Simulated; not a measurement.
# AlWAu in the AlB2 type: lattice stability ahead of a resistivity run

Question: is the lattice of AlWAu in the AlB2 type stable, and if so, what are its coupling constant and resistivity?

Main program and level: unnamed code; DFT PBE, scalar-relativistic, plane waves, PAW; PAW set soft_1.

Most raw output is cut from this account.

The structure was built from a prototype and need not be the compound's stable phase.

## (1) Set-up

The structure is hexagonal, space group P-6m2 (No. 187). The conventional cell has a = 3.786 Å, b = 3.786 Å, c = 3.976 Å, α = 90.00°, β = 90.00°, γ = 120.00°. Nearest to W lie 6 Au at 2.95 Å and 6 Al at 2.95 Å. Al has 3 Au at 2.19 Å and 6 W at 2.95 Å nearest. Nearest to Au lie 3 Al at 2.19 Å and 6 W at 2.95 Å. Farther neighbours are not listed.

## (2) Rough relaxation

Large forces or a large pressure at the start call for a first relaxation with loose thresholds.

input.yaml reads:

```yaml
crystal:
  lattice:
    - [3.78643, 0.0, 0.0]
    - [-1.89322, 3.27915, 0.0]
    - [0.0, 0.0, 3.97576]
  atoms:
    - { symbol: W, position: [0.0, 0.0, 0.0] }
    - { symbol: Al, position: [0.33333333, 0.66666667, 0.5] }
    - { symbol: Au, position: [0.66666667, 0.33333333, 0.5] }
kpoints:
  mp_grid: { grid: [6, 6, 6] }
hamiltonian:
  xc: pbe
  pseudopotentials: { kind: paw, paw: { folder: soft_1 } }
scf:
  occupations: { method: gaussian, width: 0.1 }
output:
  forces: true
  stress: true
  eigenvalues: true
relax:
  adjacent_minimum: "off"
  f_tol: 0.05
  max_steps: 80
  cell: { stress_tol: 0.5 }
```

Launch:

```console
$ dft run input.yaml --threads 4 --pin off --max-ram 12288MiB --backend cpu --events-out ev --progress --plain --runs-dir out
```

The job ended after 12 s (4 threads of Arm Neoverse V1, shared host; peak memory 0.38 GiB).

Relaxation path:

| step | energy less that of the first step (eV) | largest force component (eV/Å) | pressure (GPa) | volume (Å³) |
| --- | --- | --- | --- | --- |
| 1 | 0.0000 | 0.0000 | 17.05 | 49.36 |
| 2 | -0.8645 | 0.0000 | 3.62 | 51.30 |
| 3 | -1.2298 | 0.0000 | 3.00 | 50.48 |
| 4 | -1.5064 | 0.0000 | 1.82 | 49.91 |
| 5 | -1.7652 | 0.0000 | 1.74 | 49.11 |
| 6 | -2.0858 | 0.0000 | 3.42 | 47.95 |
| 7 | -2.2033 | 0.0000 | 4.47 | 47.42 |
| 8 | -2.2210 | 0.0000 | -0.36 | 48.54 |
| 9 | -2.2213 | 0.0000 | -0.02 | 48.46 |
| 10* | -2.2423 | 0.0000 | 0.68 | 48.46 |
| 11 | -2.2431 | 0.0000 | 0.07 | 48.62 |
| 12* | -2.2431 | 0.0000 | 0.07 | 48.62 |

Relaxation steps marked * repeat the geometry before them on a plane-wave basis chosen anew for their cell, so energy and pressure can jump there.

The run keeps the 12 symmetry operations that it works with, so distortions that break them were not tested.

```
     cell as run  before  after   change
           a (Å)   3.786  4.431  +17.0 %
           b (Å)   3.786  4.431  +17.0 %
           c (Å)   3.976  2.860  -28.1 %
volume (Å³/atom)   16.45  16.21   -1.5 %
```

Final coordinates:

```
W Al Au
1.0
     4.43097    0.00000    0.00000
    -2.21549    3.83733    0.00000
     0.00000    0.00000    2.85957
W Al Au
1 1 1
Cartesian
  0.0000 0.0000 0.0000
  0.0000 2.5582 1.4298
  2.2155 1.2791 1.4298
```

This step gave:

```
pressure          : 0.06517 GPa
volume per atom   : 16.21 Å³/atom
metallic on mesh  : yes
gap on the k-mesh : 0 eV
```

The largest force is now zero by symmetry and the largest stress component 0.092 GPa.

## (3) Relaxation

Lattice constant and positions set the bands and the force constants, so the cell is relaxed first.

input.yaml, the sections that differ from step 2:

```yaml
crystal:
  lattice:
    - [4.4309698555, 3.3781e-06, 0.0]
    - [-2.2154878533, 3.8373307692, 0.0]
    - [0.0, 0.0, 2.8595652617]
  atoms:
    - { symbol: W, position: [0.0, 0.0, 0.0] }
    - { symbol: Al, position: [0.3333333333, 0.6666666667, 0.5] }
    - { symbol: Au, position: [0.6666666667, 0.3333333333, 0.5] }
kpoints:
  mp_grid: { grid: [9, 9, 10] }
relax:
  adjacent_minimum: "off"
  f_tol: 0.005
  max_steps: 80
  cell: { stress_tol: 0.05 }
# hamiltonian, scf, output: as in step 2
```

It took 5.6 s on 4 threads; peak memory 0.44 GiB.

Little changed from the start: no atom moved by 0.005 Å and no cell edge by 0.1 %.

Numbers from this step:

```yaml
pressure: 0.01208 GPa
```

The largest force is now zero by symmetry and the largest stress component 0.029 GPa.

## (4) Relaxing tightly for phonons

No force is left; the cell is relaxed once more with another smearing and tight thresholds.

input.yaml: that of step 3 with these lines changed.

```diff
@@ -15,3 +15,3 @@
 scf:
-  occupations: { method: gaussian, width: 0.1 }
+  occupations: { method: methfessel_paxton, width: 0.2 }
 output:
@@ -22,4 +22,4 @@
   adjacent_minimum: "off"
-  f_tol: 0.005
-  max_steps: 80
-  cell: { stress_tol: 0.05 }
+  f_tol: 0.001
+  max_steps: 60
+  cell: { stress_tol: 0.01 }
```

The job ended after 11 s (4 threads; peak memory 0.45 GiB).

Little changed from the start: no atom moved by 0.005 Å and no cell edge by 0.1 %.

This step gave:

| Property | Result |
| --- | --- |
| pressure | 0.003117 GPa |

The largest force is now zero by symmetry and the largest stress component 0.0039 GPa, small enough for phonons.

## (5) Phonons: q 2×2×2, k 4×4×6

Couplings are defined for a stable lattice alone, so phonons come first.

input.yaml reads:

```yaml
crystal:
  lattice:
    - [4.431225726, 3.3783e-06, 0.0]
    - [-2.2156157887, 3.8375523595, 0.0]
    - [0.0, 0.0, 2.8591324825]
  atoms:
    - { symbol: W, position: [0.0, 0.0, 0.0] }
    - { symbol: Al, position: [0.3333333333, 0.6666666667, 0.5] }
    - { symbol: Au, position: [0.6666666667, 0.3333333333, 0.5] }
kpoints:
  mp_grid: { grid: [4, 4, 6] }
hamiltonian:
  xc: pbe
  pseudopotentials: { kind: paw, paw: { folder: soft_1 } }
scf:
  occupations: { method: methfessel_paxton, width: 0.2 }
output:
  eigenvalues: true
phonons:
  method: dfpt
  qmesh: [2, 2, 2]
  temperatures: { t_max: 1000, t_step: 50 }
  qpath:
    path:
      - [[0.0, 0.0, 0.0], [0.5, 0.0, 0.0], [0.33333333, 0.33333333, 0.0], [0.0, 0.0, 0.0], [0.0, 0.0, 0.5], [0.5, 0.0, 0.5], [0.33333333, 0.33333333, 0.5], [0.0, 0.0, 0.5]]
      - [[0.5, 0.0, 0.5], [0.5, 0.0, 0.0]]
      - [[0.33333333, 0.33333333, 0.5], [0.33333333, 0.33333333, 0.0]]
    npoints: 10
```

The job ended after 33 s (4 threads; peak memory 0.5 GiB).

This step gave:

```
share of imaginary modes in the plain interpolation between solved wavevectors : 0.0333
highest frequency, solved or plainly interpolated                              : 323.3 cm⁻¹
```

Solved on the 2×2×2 mesh alone; all other wavevectors are interpolated. Phonon branches along the path, in cm⁻¹:

| point | branch 1 | branch 2 | branch 3 | branch 4 | branch 5 | branch 6 | branch 7 | branch 8 | branch 9 |
| --- | --- | --- | --- | --- | --- | --- | --- | --- | --- |
| Γ | 0 | 0 | 0 | 88 | 138 | 138 | 152 | 316 | 316 |
| halfway | 15 | 39 | 75 | 84 | 120 | 122 | 145 | 315 | 316 |
| M | 14 | 56 | 78 | 82 | 106 | 123 | 138 | 314 | 316 |
| halfway | 28 | 62 | 71 | 80 | 93 | 136 | 136 | 310 | 320 |
| K | 45 | 54 | 70 | 74 | 86 | 135 | 144 | 308 | 321 |
| halfway | 20 | 45 | 78 | 83 | 111 | 125 | 144 | 313 | 318 |
| Γ | 0 | 0 | 0 | 88 | 138 | 138 | 152 | 316 | 316 |
| halfway | 44 | 44 | 57 | 105 | 123 | 123 | 206 | 316 | 316 |
| A | 50 | 86 | 86 | 89 | 89 | 127 | 253 | 315 | 315 |
| halfway | -22 | 80 | 104 | 108 | 112 | 136 | 247 | 313 | 318 |
| L | -30 | 73 | 118 | 118 | 123 | 148 | 240 | 312 | 321 |
| halfway | -42 | 86 | 115 | 119 | 125 | 148 | 240 | 311 | 322 |
| H | -48 | 100 | 110 | 115 | 130 | 147 | 239 | 310 | 323 |
| halfway | -30 | 82 | 107 | 113 | 114 | 138 | 245 | 313 | 319 |
| A | 50 | 86 | 86 | 89 | 89 | 127 | 253 | 315 | 315 |
| jump to L | -30 | 73 | 118 | 118 | 123 | 148 | 240 | 312 | 321 |
| halfway | 39 | 53 | 97 | 110 | 113 | 133 | 196 | 313 | 319 |
| M | 14 | 56 | 78 | 82 | 106 | 123 | 138 | 314 | 316 |
| jump to H | -48 | 100 | 110 | 115 | 130 | 147 | 239 | 310 | 323 |
| halfway | -14 | 80 | 91 | 94 | 122 | 139 | 194 | 309 | 322 |
| K | 45 | 54 | 70 | 74 | 86 | 135 | 144 | 308 | 321 |

Lowest modes at the softest wavevector of the mesh. Modes at q = (0.500, 0.500, 0.500), with each element's share of the kinetic energy (negative means imaginary):

```
mode  frequency (cm⁻¹)  W %  Al %  Au %
   1             -29.8   74     0    26
   2              73.4    0     7    93
   3             117.8  100     0     0
   4             118.5   47     0    53
   5             122.9   25     2    72
   6             147.9   52     0    47
```

Displacements in mode 1 (-29.8 cm⁻¹), the largest set to 1, in the home cell:
```
W1   0.00  0.00  1.00
Al2  0.01  0.00  0.00
Au3  0.49 -0.29  0.00
```

Displacements in mode 2 (73.4 cm⁻¹), the largest set to 1, in the home cell:
```
W1   0.00  0.00  0.00
Al2  0.42  0.73  0.00
Au3 -0.58 -1.00  0.00
```

Among the solved wavevectors the lowest mode, translations apart, is -29.8 cm⁻¹, imaginary.

## (6) Phonons: q 3×3×2, k 6×6×8

An imaginary mode on so few k-points may come from the sampling, so the phonons are repeated with another q and k mesh.

input.yaml: that of step 5 with these lines changed.

```diff
@@ -10,3 +10,3 @@
 kpoints:
-  mp_grid: { grid: [4, 4, 6] }
+  mp_grid: { grid: [6, 6, 8] }
 hamiltonian:
@@ -20,3 +20,3 @@
   method: dfpt
-  qmesh: [2, 2, 2]
+  qmesh: [3, 3, 2]
   temperatures: { t_max: 1000, t_step: 50 }
```

Run time: 2.4 min. Hardware: 4 threads; peak memory 0.78 GiB; 9.4 min of CPU time.

Numbers from this step:

```yaml
share_of_imaginary_modes_in_the_plain_interpolation_between_solved_wavevectors: 0.0491
highest_frequency_solved_or_plainly_interpolated: 323.9 cm⁻¹
```

Solved on the 3×3×2 mesh alone; all other wavevectors are interpolated. Phonon branches along the path, in cm⁻¹:

| point | branch 1 | branch 2 | branch 3 | branch 4 | branch 5 | branch 6 | branch 7 | branch 8 | branch 9 |
| --- | --- | --- | --- | --- | --- | --- | --- | --- | --- |
| Γ | 0 | 0 | 0 | 83 | 128 | 128 | 150 | 313 | 313 |
| halfway | 25 | 44 | 75 | 79 | 118 | 120 | 145 | 312 | 314 |
| M | 32 | 53 | 81 | 81 | 103 | 123 | 140 | 313 | 316 |
| halfway | 29 | 58 | 76 | 76 | 85 | 136 | 139 | 309 | 321 |
| K | 25 | 67 | 68 | 72 | 73 | 138 | 143 | 306 | 324 |
| halfway | 30 | 50 | 74 | 78 | 111 | 125 | 144 | 310 | 316 |
| Γ | 0 | 0 | 0 | 83 | 128 | 128 | 150 | 313 | 313 |
| halfway | -22 | 54 | 54 | 105 | 120 | 120 | 202 | 314 | 314 |
| A | -75 | 85 | 85 | 105 | 105 | 131 | 249 | 315 | 315 |
| halfway | -54 | 79 | 108 | 108 | 109 | 137 | 241 | 314 | 318 |
| L | -30 | 70 | 104 | 110 | 116 | 143 | 236 | 312 | 320 |
| halfway | -40 | 77 | 97 | 110 | 115 | 142 | 236 | 308 | 321 |
| H | -46 | 87 | 92 | 99 | 116 | 141 | 236 | 306 | 321 |
| halfway | -51 | 79 | 104 | 110 | 113 | 138 | 240 | 312 | 319 |
| A | -75 | 85 | 85 | 105 | 105 | 131 | 249 | 315 | 315 |
| jump to L | -30 | 70 | 104 | 110 | 116 | 143 | 236 | 312 | 320 |
| halfway | 38 | 54 | 92 | 106 | 107 | 127 | 194 | 312 | 318 |
| M | 32 | 53 | 81 | 81 | 103 | 123 | 140 | 313 | 316 |
| jump to H | -46 | 87 | 92 | 99 | 116 | 141 | 236 | 306 | 321 |
| halfway | -18 | 76 | 78 | 82 | 114 | 132 | 194 | 306 | 322 |
| K | 25 | 67 | 68 | 72 | 73 | 138 | 143 | 306 | 324 |

Lowest modes at the softest wavevector of the mesh. The modes at q = (0.000, 0.000, 0.500) (shares of kinetic energy by element, %) (negative means imaginary):

```
mode  frequency (cm⁻¹)  W %  Al %  Au %
   1             -74.6  100     0     0
   2              85.2    0     6    94
   3              85.2    0     6    94
   4             104.9  100     0     0
   5             104.9  100     0     0
   6             131.4    0     5    95
```

Displacements in mode 1 (-74.6 cm⁻¹), the largest set to 1, in the home cell:
```
W1  0.00 0.00 1.00
Al2 0.00 0.00 0.00
Au3 0.00 0.00 0.00
```

Displacements in mode 6 (131.4 cm⁻¹), the largest set to 1, in the home cell:
```
W1   0.00  0.00  0.00
Al2  0.00  0.00 -0.59
Au3  0.00  0.00  1.00
```

The modes has structure finer than the step of the table below, so its rows give means over 10 cm⁻¹, whole bins alone (the curve runs from -84.1 to 344 cm⁻¹). Peaks (cm⁻¹: height): Al 233.3: 0.0178, 314.0: 0.124; Au 31.6: 0.0186, 77.3: 0.0403, 123.0: 0.0315, 316.7: 0.00836; W -41.1: 0.00998, 109.6: 0.0483.

Phonopy on the run's constants, 15x15x19 mesh, Gaussian sigma 3.1 cm⁻¹. Table of modes by wavenumber; means over each step; values in 1/cm⁻¹/cell:

| wavenumber (cm⁻¹) | Al | Au | W |
| --- | --- | --- | --- |
| -70 | 4.5e-6 | 9.7e-5 | 0.00136 |
| -60 | 2.6e-5 | 4.5e-4 | 0.00300 |
| -50 | 6.0e-5 | 0.00145 | 0.00527 |
| -40 | 1.1e-4 | 0.00364 | 0.00938 |
| -30 | 9.6e-5 | 0.00303 | 0.00760 |
| -20 | 7.1e-5 | 0.00179 | 0.00404 |
| -10 | 3.4e-5 | 8.1e-4 | 0.00174 |
| 0 | 1.7e-5 | 2.5e-4 | 3.3e-4 |
| 10 | 1.2e-4 | 0.00151 | 0.00262 |
| 20 | 4.6e-4 | 0.00505 | 0.00577 |
| 30 | 0.00138 | 0.0153 | 0.0111 |
| 40 | 9.7e-4 | 0.0113 | 0.00953 |
| 50 | 7.6e-4 | 0.0108 | 0.0109 |
| 60 | 0.00103 | 0.0165 | 0.0128 |
| 70 | 0.00170 | 0.0263 | 0.0138 |
| 80 | 0.00235 | 0.0370 | 0.0251 |
| 90 | 0.00127 | 0.0242 | 0.0284 |
| 100 | 0.00134 | 0.0239 | 0.0332 |
| 110 | 0.00179 | 0.0294 | 0.0448 |
| 120 | 0.00193 | 0.0310 | 0.0379 |
| 130 | 0.00176 | 0.0269 | 0.0192 |
| 140 | 0.00778 | 0.0169 | 0.00630 |
| 150 | 0.0109 | 0.00115 | 0.00148 |
| 160 | 0.00684 | 8.0e-5 | 5.9e-4 |
| 170 | 0.00774 | 7.3e-5 | 4.7e-4 |
| 180 | 0.00629 | 4.6e-5 | 2.9e-4 |
| 190 | 0.00532 | 5.4e-5 | 2.1e-4 |
| 200 | 0.00791 | 6.7e-5 | 2.5e-4 |
| 210 | 0.00712 | 5.8e-5 | 1.9e-4 |
| 220 | 0.00880 | 8.9e-5 | 2.0e-4 |
| 230 | 0.0141 | 1.3e-4 | 2.9e-4 |
| 240 | 0.0107 | 1.7e-4 | 1.7e-4 |
| 250 | 0.00131 | 4.6e-5 | 5.0e-6 |
| 260 | 5.0e-6 | 0 | 0 |
| 270 | 0 | 0 | 0 |
| 280 | 0 | 0 | 0 |
| 290 | 1.3e-6 | 0 | 0 |
| 300 | 0.00750 | 1.1e-4 | 9.3e-5 |
| 310 | 0.0934 | 0.00368 | 8.0e-4 |
| 320 | 0.0820 | 0.00650 | 4.8e-4 |
| 330 | 0.00460 | 4.4e-4 | 1.9e-5 |

No LO-TO term; unit eigenvectors of the mass-weighted matrix. Modes at Γ, with each element's share of the kinetic energy:

```csv
mode,frequency (cm⁻¹),symmetry,W %,Al %,Au %
1,0.0,unnamed,45,7,48
2,0.0,unnamed,45,7,48
3,0.0,unnamed,45,7,48
4,83.0,A2'',37,12,51
5,127.5,E',54,1,44
6,127.5,E',54,1,44
7,149.9,A2'',18,81,1
8,312.7,E',1,92,7
9,312.7,E',1,92,7
```

Displacements in mode 4 (83.0 cm⁻¹), the largest set to 1:
```
W1   0.00  0.00 -0.67
Al2  0.00  0.00 -1.00
Au3  0.00  0.00  0.76
```

Displacements in mode 7 (149.9 cm⁻¹), the largest set to 1:
```
W1   0.00  0.00 -0.18
Al2  0.00  0.00  1.00
Au3  0.00  0.00  0.03
```

Among the solved wavevectors the lowest mode, translations apart, is -74.6 cm⁻¹, imaginary.

## (7) What came out

```json
{
 "phonon run of the rows without a label of their own": "PBE, q 3×3×2, k 6×6×8",
 "softest mode on the q mesh": "-74.6 cm⁻¹ at q = (0, 0, 0.5)",
 "highest frequency, solved or plainly interpolated": "324 cm⁻¹"
}
```

In words: The lattice is dynamically unstable at this level: a mode at q = (0, 0, 0.5) is imaginary, 74.6i cm⁻¹, so no harmonic coupling constant or resistivity is defined for this structure. These meshes are coarse, and single modes of a metal can move by tens of cm⁻¹ with the k mesh. The coarser mesh found an imaginary mode at another wavevector, which this mesh lacks. Spin–orbit coupling, left out here, matters for Au and W. The phonon runs are not spin-polarised. The structure was built by hand as an ordered model, and its stability against other phases was not tested.

[Logs are printed without paths, hosts, clocks, repeated set-up lines and the standing remarks that a program may print on its own settings, such as how far it seeks lower states.]

[Hosts, paths, dates, database ids (printed as entryN), source tags and the programs' standing remarks are cut or masked in the printed files.]
